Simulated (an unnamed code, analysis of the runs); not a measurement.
# Scatterers in a linear C chain, part 5 of 6

Wanted: T(E), conductance and thermopower of the chain with each of a few defects.

unnamed code; DFT RPBE, plane waves, PAW; relaxation of a chain's period (the session's first sound run).

So far, conductance of the junction (G₀): step 5 (transmission between the leads, 18 atoms, spin none, defect HH set into the …) 0.0267; step 8 (transmission, 16 atoms, spin collinear, defect one C replaced by Cr) 0.883.

## Step 9: Landauer integrals, 16 atoms

This step: Landauer integrals over the computed T(E), interpolated linearly between its energies (analysis of the runs above).

Numbers from this step:

- conductance at 300 K, interpolated from T(E): 0.8826 G₀
- thermopower at 300 K: 3.859 μV/K
- Lorenz number over L0: 1.0000
- spin polarisation of the transmission: 86.53 %

T(E) held rigid; rough near sharp steps of T(E). Conductance at 300 K against shift of the leads' level:

shift of the leads' level (eV), conductance at 300 K (G₀) and a bar from the least value:
```
    -1.65       0.35 
    -1.55       0.39 ##
    -1.45       0.44 ####
    -1.40       0.47 #####
    -1.30       0.53 ########
    -1.20       0.60 ##########
    -1.10       0.67 ##############
    -1.05       0.71 ###############
    -0.95       0.80 ###################
    -0.85       0.88 #######################
    -0.75       0.95 ##########################
    -0.65       1.01 ############################
    -0.60       1.03 #############################
    -0.50       1.05 ##############################
    -0.40       1.04 ##############################
    -0.30       1.02 #############################
    -0.20       0.98 ###########################
    -0.15       0.95 ##########################
    -0.05       0.91 ########################
     0.05       0.86 ######################
     0.15       0.82 ####################
     0.20       0.80 ###################
     0.30       0.76 ##################
     0.40       0.74 #################
     0.50       0.71 ################
     0.60       0.70 ###############
     0.65       0.69 ###############
     0.75       0.68 ##############
     0.85       0.68 ##############
     0.95       0.67 ##############
     1.05       0.68 ##############
     1.10       0.68 ##############
     1.20       0.69 ##############
     1.30       0.70 ###############
     1.40       0.72 ################
     1.45       0.74 #################
     1.55       0.77 ##################
     1.65       0.81 ###################
```

T(E) held rigid; rough near sharp steps of T(E). Thermopower at 300 K against shift of the leads' level:

```
shift of the leads' level (eV)  thermopower at 300 K (μV/K)
                          -1.6                        -8.33
                          -1.4                        -8.64
                          -1.2                        -8.82
                          -1.0                        -8.15
                          -0.8                        -5.94
                          -0.6                        -2.35
                          -0.4                         1.21
                          -0.2                         3.34
                           0.0                         3.86
                           0.2                         3.37
                           0.4                         2.49
                           0.6                         1.53
                           0.8                        0.608
                           1.0                       -0.294
                           1.2                        -1.27
                           1.4                        -2.38
                           1.6                        -3.59
```

The two levels move by half the bias each and T(E) is held rigid. Current from the zero-bias T(E) against bias:

```csv
bias (V),current from the zero-bias T(E) (μA)
0.000,0
0.100,6.84
0.200,13.7
0.300,20.5
0.400,27.4
0.500,34.3
0.600,41.2
0.700,48.1
0.800,55.0
0.900,61.9
1.000,68.8
1.100,75.6
1.200,82.3
1.300,89.0
1.400,95.5
1.500,102
1.600,108
1.700,114
1.800,120
1.900,126
2.000,132
```

The thermopower is 3.86 μV/K. The Lorenz ratio is 1.00, where the Wiedemann-Franz law gives 1. Moving the level by up to 0.1 eV either way gives 3.7 to 3.9 μV/K.

## Step 10: Relaxation of the scattering region, 17 atoms, spin collinear, defect N placed at the side, bridge site

This step: DFT RPBE, plane waves, PAW; relaxation of a junction in a chain, ends held (unnamed code).

System of this step: linear C chain, N placed at the side, bridge site. The cell holds 17 atoms: 16 C and 1 N. Its edges and angles: a = 7.500 Å, b = 7.500 Å, c = 20.588 Å, α = 90.0°, β = 90.0°, γ = 90.0°. Regions: held atoms, 7 atoms (7 C); free atoms, 10 atoms (9 C and 1 N). Vacuum lies along a and b. The structure's axis is c.

10 atoms at the defect are free to relax, while 7 stay where the perfect chain has them, so that the ends still repeat as a lead.

input.yaml

```yaml
crystal:
  lattice:
    - [7.5, 0.0, 0.0]
    - [0.0, 7.5, 0.0]
    - [0.0, 0.0, 20.5876434934]
  atoms:
    - { symbol: C, position: [0.5, 0.5, 0.0] }
    - { symbol: C, position: [0.5, 0.5, 0.0625] }
    - { symbol: C, position: [0.5, 0.5, 0.125] }
    - { symbol: C, position: [0.5, 0.5, 0.1875] }
    - { symbol: C, position: [0.5, 0.5, 0.25] }
    - { symbol: C, position: [0.5, 0.5, 0.3125] }
    - { symbol: C, position: [0.5, 0.5, 0.375] }
    - { symbol: C, position: [0.5, 0.5, 0.4375] }
    - { symbol: C, position: [0.5, 0.5, 0.5] }
    - { symbol: C, position: [0.5, 0.5, 0.5625] }
    - { symbol: C, position: [0.5, 0.5, 0.625] }
    - { symbol: C, position: [0.5, 0.5, 0.6875] }
    - { symbol: C, position: [0.5, 0.5, 0.75] }
    - { symbol: C, position: [0.5, 0.5, 0.8125] }
    - { symbol: C, position: [0.5, 0.5, 0.875] }
    - { symbol: C, position: [0.5, 0.5, 0.9375] }
    - { symbol: "N", position: [0.5, 0.665119462, 0.534331273], spin: 0.3 }
magnetization:
  spin_polarized: true
kpoints:
  mp_grid: { grid: [1, 1, 3] }
scf:
  occupations: { method: fermi_dirac, width: 0.05 }
hamiltonian:
  xc: rpbe
relax:
  constraints: [{ sites: [0, 1, 2, 3, 13, 14, 15] }]
  f_tol: 0.03
  max_steps: 40
```

Run with:

```console
> dft run input.yaml --threads 4 --pin off --max-ram 8192MiB --backend cpu --events-out ev --progress --plain --runs-dir out
```

Numbers of over 12 decimals in the logs are rounded to 6 here.

The log of the run:

```text
[...]
Crystal: 17 atoms, lattice volume = 1158.055 Å³
Basis set: ecut = 420 eV, 22709 PW (Γ), exchange–correlation on 108×108×288 points (8 copies of the dense FFT grid, shifted against one another)
Bands: 52, of which v1, the nominal top of the filled ones, is band 35 counted from 1 (34 counted from 0)
Symmetry: 2 space group operations
[...]
k-points: 2 of 3 (time reversal used)
[...]
Starting moments: Σ|m| = 0.3 μB on 1 of 17 sites
[...]
SCF iter   1: F=—  HF=-4415.418717 eV  |F-HF|=—  |Δ(HF+E_count)|=         —  Δρ=2.53e-2 (↑2.51e-2 ↓2.53e-2)  dr2=2.95e1  dr2_m=2.04e-2  M=0.191 μB ∫|m|=0.253 μB  β_m=0.30  ethr=3.10e-3  ⟨swp⟩=9.5  Hψ=1153  notcnv=0  defer=16
[...]
SCF iter   2: F=—  HF=-4407.714617 eV  |F-HF|=—  |Δ(HF+E_count)|=    7.70e0  Δρ=1.59e-2 (↑1.58e-2 ↓1.59e-2)  dr2=1.40e1  dr2_m=1.41e-2  M=0.383 μB ∫|m|=0.423 μB  β_m=0.30  ethr=3.10e-3  ⟨swp⟩=2.5  Hψ=404  notcnv=0  defer=44
[...]
spin=Collinear: LDOS preconditioning applied to the charge; magnetization (m = ρ↑ − ρ↓) channel mixes plain (no charge-response kernel on spin).
SCF iter   3: F=—  HF=-4405.275008 eV  |F-HF|=—  |Δ(HF+E_count)|=    2.44e0  Δρ=1.03e-2 (↑1.03e-2 ↓1.00e-2)  dr2=6.53e0  dr2_m=1.26e-2  M=0.465 μB ∫|m|=0.510 μB  β_m=1.00  ethr=3.10e-3  ⟨swp⟩=2.5  Hψ=384  notcnv=0  defer=44
[...]
SCF iter  15: F=-4403.722730 eV  HF=-4403.722730 eV  |F-HF|=2.30e-8  |Δ(HF+E_count)|=   1.26e-7  Δρ=1.32e-6 (↑1.32e-6 ↓1.32e-6)  dr2=6.50e-8  dr2_m=1.14e-8  M=0.422 μB ∫|m|=0.543 μB  ethr=6.22e-10  ⟨swp⟩=3.0  Hψ=427  notcnv=0
SCF 1 converged in 15 iterations: F = -4403.722730 eV  dr2 = 6.50e-8
[...]
relax step   1: F+E_penalty+E_count = -4403.72273006 eV  Δ(F+E_penalty+E_count) = +0.000e0 eV  max|allowed force component| = 5.597e0 eV/Å  Δτ_max = 0.0000 Å  (15 SCF iters, dr2 threshold 2.25e-5 eV, accepted)
[...]
SCF iter  16: F=-4404.529187 eV  HF=-4404.529188 eV  |F-HF|=5.33e-7  |Δ(HF+E_count)|=   1.83e-7  Δρ=3.93e-6 (↑3.93e-6 ↓2.82e-6)  dr2=6.89e-7  dr2_m=8.31e-8  M=0.343 μB ∫|m|=0.423 μB  ethr=1.00e-9  ⟨swp⟩=1.0  Hψ=532  notcnv=0
SCF 2 converged in 16 iterations: F = -4404.529187 eV  dr2 = 6.89e-7
[...]
relax step   2: F+E_penalty+E_count = -4404.52918740 eV  Δ(F+E_penalty+E_count) = -8.065e-1 eV  max|allowed force component| = 2.257e0 eV/Å  Δτ_max = 0.1644 Å  (16 SCF iters, dr2 threshold 1.00e-4 eV, accepted)
[...]
SCF iter  17: F=-4405.023225 eV  HF=-4405.023226 eV  |F-HF|=1.21e-6  |Δ(HF+E_count)|=   4.55e-7  Δρ=3.33e-6 (↑3.33e-6 ↓3.10e-6)  dr2=1.35e-6  dr2_m=5.02e-8  M=0.210 μB ∫|m|=0.243 μB  ethr=5.98e-10  ⟨swp⟩=1.0  Hψ=538  notcnv=0
SCF 3 converged in 17 iterations: F = -4405.023225 eV  dr2 = 1.35e-6
[...]
relax step   3: F+E_penalty+E_count = -4405.02322453 eV  Δ(F+E_penalty+E_count) = -4.940e-1 eV  max|allowed force component| = 1.906e0 eV/Å  Δτ_max = 0.1944 Å  (17 SCF iters, dr2 threshold 1.00e-4 eV, accepted)
[... from here on, the SCF cycles and remarks between the steps are left out ...]
relax step   4: F+E_penalty+E_count = -4405.27582961 eV  Δ(F+E_penalty+E_count) = -2.526e-1 eV  max|allowed force component| = 1.805e0 eV/Å  Δτ_max = 0.1946 Å  (19 SCF iters, dr2 threshold 1.00e-4 eV, accepted)
relax step   5: F+E_penalty+E_count = -4405.36965597 eV  Δ(F+E_penalty+E_count) = -9.383e-2 eV  max|allowed force component| = 5.620e-1 eV/Å  Δτ_max = 0.1934 Å  (15 SCF iters, dr2 threshold 1.00e-4 eV, accepted)
relax step   6: F+E_penalty+E_count = -4405.40122378 eV  Δ(F+E_penalty+E_count) = -3.157e-2 eV  max|allowed force component| = 1.550e-1 eV/Å  Δτ_max = 0.1562 Å  (19 SCF iters, dr2 threshold 3.06e-5 eV, accepted)
relax step   7: F+E_penalty+E_count = -4405.41056997 eV  Δ(F+E_penalty+E_count) = -9.346e-3 eV  max|allowed force component| = 1.666e-1 eV/Å  Δτ_max = 0.1472 Å  (20 SCF iters, dr2 threshold 1.83e-6 eV, accepted)
relax step   8: F+E_penalty+E_count = -4405.37929188 eV  Δ(F+E_penalty+E_count) = +3.128e-2 eV  max|allowed force component| = 1.298e0 eV/Å  Δτ_max = 0.0370 Å  (11 SCF iters, dr2 threshold 2.11e-6 eV, rejected (line search))
relax step   9: F+E_penalty+E_count = -4405.41365299 eV  Δ(F+E_penalty+E_count) = -3.083e-3 eV  max|allowed force component| = 6.509e-2 eV/Å  Δτ_max = 0.0178 Å  (12 SCF iters, accepted)
relax step  10: F+E_penalty+E_count = -4405.41528993 eV  Δ(F+E_penalty+E_count) = -1.637e-3 eV  max|allowed force component| = 3.077e-2 eV/Å  Δτ_max = 0.0338 Å  (17 SCF iters, accepted)
SCF iter   1: F=—  HF=-4405.416920 eV  |F-HF|=—  |Δ(HF+E_count)|=         —  Δρ=3.81e-4 (↑3.81e-4 ↓3.76e-4)  dr2=3.50e-3  dr2_m=1.38e-5  M=0.000 μB ∫|m|=0.001 μB  β_m=0.30  ethr=5.24e-5  ⟨swp⟩=2.5  Hψ=456  notcnv=0  defer=34
[...]
SCF iter  13: F=-4405.415445 eV  HF=-4405.415445 eV  |F-HF|=1.35e-10  |Δ(HF+E_count)|=  1.36e-10  Δρ=1.01e-7 (↑1.01e-7 ↓8.95e-8)  dr2=2.67e-10  dr2_m=5.73e-11  M=0.000 μB ∫|m|=0.000 μB  ethr=4.15e-12  ⟨swp⟩=1.0  Hψ=398  notcnv=0
[...]
SCF 11 converged in 13 iterations: F = -4405.415445 eV  dr2 = 2.67e-10
relax step  11: F+E_penalty+E_count = -4405.41544511 eV  Δ(F+E_penalty+E_count) = -1.552e-4 eV  max|allowed force component| = 1.793e-2 eV/Å  Δτ_max = 0.0120 Å  (13 SCF iters, accepted)
SCF converged after 13 iterations
Magnetization: 0.0001 μB (34.5001 up, 34.4999 down)
Absolute magnetization: 0.0002 μB (∫|ρ↑−ρ↓|, with the PAW one-centre terms)
[...]
Per-site moments (μB) at R_I (Å): [(1.676641156513783e-6, 0.530775), (1.95809942893761e-6, 0.530775), (1.4144291788563496e-6, 0.530775), (2.2393599609003894e-6, 0.530775), (1.294265885044713e-6, 0.525098), (2.167368270328269e-6, 0.525098), (1.478641117962611e-6, 0.521889), (2.0137049269831932e-6, 0.521889), (1.7977199516693697e-6, 0.552384), (1.7957793093534137e-6, 0.552039), (2.0766255207203265e-6, 0.522328), (1.4887525381441396e-6, 0.522328), (2.1245621422078713e-6, 0.526043), (1.427510964083893e-6, 0.526043), (1.9845942055625193e-6, 0.530775), (1.678432537981015e-6, 0.530775), (1.871773459418131e-5, 0.565323)]
Free energy (F): -4405.415445 eV
[...]
Internal energy: -4405.376330 eV  (E = F + TS)
E sigma→0 (E₀):  -4405.395887 eV
Entropy (-TS):   -0.039115 eV (-2.301 meV/atom)
Fermi energy:    -3.567407 eV
[...]
--- Forces (eV/Å), atoms counted from 1 ---
  atom   1  C      0.00000000     0.00811501     1.30840033
  atom   2  C      0.00000000    -0.01840196    -1.35294326
  atom   3  C      0.00000000    -0.03422415     1.52909487
  atom   4  C      0.00000000     0.03825527    -0.63242123
  atom   5  C      0.00000000     0.00125898    -0.00392060
  atom   6  C      0.00000000    -0.00165548    -0.00413037
  atom   7  C      0.00000000     0.00400121     0.00450263
  atom   8  C      0.00000000     0.00147892    -0.00571451
  atom   9  C      0.00000000    -0.00600672     0.00363587
  atom  10  C      0.00000000    -0.00679638     0.01315636
  atom  11  C      0.00000000    -0.00038847    -0.00480247
  atom  12  C      0.00000000    -0.00209831     0.00027026
  atom  13  C      0.00000000     0.00205380     0.00198649
  atom  14  C      0.00000000     0.13583847    -1.04955307
  atom  15  C      0.00000000    -0.11690194     1.56618362
  atom  16  C      0.00000000    -0.02249544    -1.36571513
  atom  17  N      0.00000000     0.01792821    -0.00802202
  max |Σ_I F_I| component: 3.90e-5 eV/Å
--- Relaxed structure (11 steps of the walk, 10 accepted, 0 SCFs on fresh bases) ---
  F+E_penalty+E_count = -4405.41544511 eV   max|allowed force component| = 1.793e-2 eV/Å
  atoms:
    - { symbol: C, position: [0.5, 0.5, 0.0] }
    - { symbol: C, position: [0.5, 0.5, 0.062500] }
    - { symbol: C, position: [0.5, 0.5, 0.125000] }
    - { symbol: C, position: [0.5, 0.5, 0.187500] }
    - { symbol: C, position: [0.5, 0.507898, 0.250777] }
    - { symbol: C, position: [0.5, 0.521394, 0.312412] }
    - { symbol: C, position: [0.5, 0.548480, 0.375318] }
    - { symbol: C, position: [0.5, 0.583774, 0.435412] }
    - { symbol: C, position: [0.5, 0.642303, 0.496862] }
    - { symbol: C, position: [0.5, 0.639594, 0.567046] }
    - { symbol: C, position: [0.5, 0.577230, 0.627951] }
    - { symbol: C, position: [0.5, 0.539610, 0.687910] }
    - { symbol: C, position: [0.5, 0.511863, 0.750708] }
    - { symbol: C, position: [0.5, 0.5, 0.812500] }
    - { symbol: C, position: [0.5, 0.5, 0.875000] }
    - { symbol: C, position: [0.5, 0.5, 0.937500] }
    - { symbol: N, position: [0.5, 0.796349, 0.532668] }
```

Wall time 2.7 min (4 threads of Arm Neoverse V1, shared host); peak memory 1.5 GiB.

Step by step:

```csv
step,energy less that of the first step (eV),largest force component (eV/Å)
1,0.0000,5.5968
2,-0.8065,2.2570
3,-1.3005,1.9061
4,-1.5531,1.8051
5,-1.6469,0.5620
6,-1.6785,0.1550
7,-1.6878,0.1666
8,-1.6566,1.2976
9,-1.6909,0.0651
10,-1.6926,0.0308
11,-1.6927,0.0179
```

Relaxation step 8 was tried and not accepted.

The run keeps the 2 symmetry operations that it works with, so distortions that break them were not tested.

The atoms that moved most (Å):

```
atom     dx     dy      dz  length
  C9  0.000  1.067  -0.065   1.069
 C10  0.000  1.047   0.094   1.051
 N17  0.000  0.984  -0.034   0.985
  C8  0.000  0.628  -0.043   0.630
 C11  0.000  0.579   0.061   0.582
  C7  0.000  0.364   0.007   0.364
 C12  0.000  0.297   0.008   0.297
  C6  0.000  0.160  -0.002   0.160
```

Numbers from this step:

| Quantity | Value |
| --- | --- |
| energy at zero smearing | -4405.3959 eV |

The largest force component on a free atom ends at 0.018 eV/Å, under the limit of 0.03. N ends nearest to C at 1.37 Å and C at 1.37 Å. 4 atoms of the wire itself, hydrogen apart, moved by over 0.45 Å, up to 1.07 Å.

(Part 5 of 6 ends here.)

[Logs are printed without paths, hosts, clocks, repeated set-up lines and the standing remarks that a program may print on its own settings, such as how far it seeks lower states.]

[Hosts, paths, dates, database ids (printed as entryN), source tags and the programs' standing remarks are cut or masked in the printed files.]
